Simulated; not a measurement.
# Ni(110): dipole of the cell against applied field, fitted and tested on a withheld row

System: Ni(110), 6 Ni in the cell. Cell as run: a = 3.520, b = 2.489, c = 24.223 Å, angles 90.0, 90.0, 90.0°, 6 atoms. From the study “How Ni(110) screens a field”.

Method: plane-wave DFT, PBE, built-in PAW; screening of a field by a metal slab. The program's warnings: xc potential rough in thin density. The atoms are held at bulk positions with the tabulated experimental lattice constant.

Computed values, one withheld:

```csv
applied field (V/Å),dipole of the cell (e·Å)
-0.2,-0.0893
-0.1,-0.0446
-0.05,-0.0223
0,0.0000
0.05,0.0223
0.1,0.0446
0.2,?
0.4,0.1787
```

**Question.** Choose a law, fit it, and give the withheld dipole of the cell (applied field = 0.2 V/Å).

**Law.** In a weak field the induced dipole is proportional to the field, so the points should lie on a straight line whose intercept is the permanent dipole. In symbols, p = c0 + c1 F, with dipole of the cell in e·Å.

**Fit.** Least squares on 7 rows: the means are 0.0285714 for F and 0.0127714 for the value; the sums about the means are Sxx = 0.219286 and Sxy = 0.0979357. So c1 = Sxy/Sxx = 0.446612 and c0 = 0.0127714 − c1 × 0.0285714 = 1.1075e-5.

```csv
applied field (V/Å),computed,fit,computed − fit
-0.2,-0.0893,-0.08931,0.00001
-0.1,-0.0446,-0.04465,0.00005
-0.05,-0.0223,-0.02232,0.00002
0,0.0000,0.00001,-0.00001
0.05,0.0223,0.02234,-0.00004
0.1,0.0446,0.04467,-0.00007
0.4,0.1787,0.17866,0.00004
```

The slope, 0.447 e Å²/V, is the response of the cell; times 14.40 eV Å it is a polarisability volume α of 6.43 Å³. Over the cell's area of 8.761 Å², 4πα/A = 9.22 Å, which in a slab model is d (1 − 1/ε).

**Prediction.** At applied field = 0.2 V/Å the law predicts 0.08933 e·Å. The computed value is 0.0893 e·Å, within one unit of its last digit of the prediction. The row lies between fitted rows, so this is an interpolation. The miss is of the size of the rounding of the printed values.

Measured cost of this study's runs, whether or not they are used above (SCF, PBE, spin-polarised, Ni, 6 atoms, k-mesh 14×20×1, cutoff 420 eV): 8 runs, 4.9 to 5.6 min each, on 4 threads of Arm Neoverse N1, shared host.

[Logs are printed without paths, hosts, clocks, repeated set-up lines and the standing remarks that a program may print on its own settings, such as how far it seeks lower states.]

[Hosts, paths, dates, database ids (printed as entryN), source tags and the programs' standing remarks are cut or masked in the printed files.]

[Maps of the electrostatic potential energy from the program leave out the sawtooth potential of an applied field or a dipole correction, so their vacuum need not be flat; planar profiles and work functions include it.]
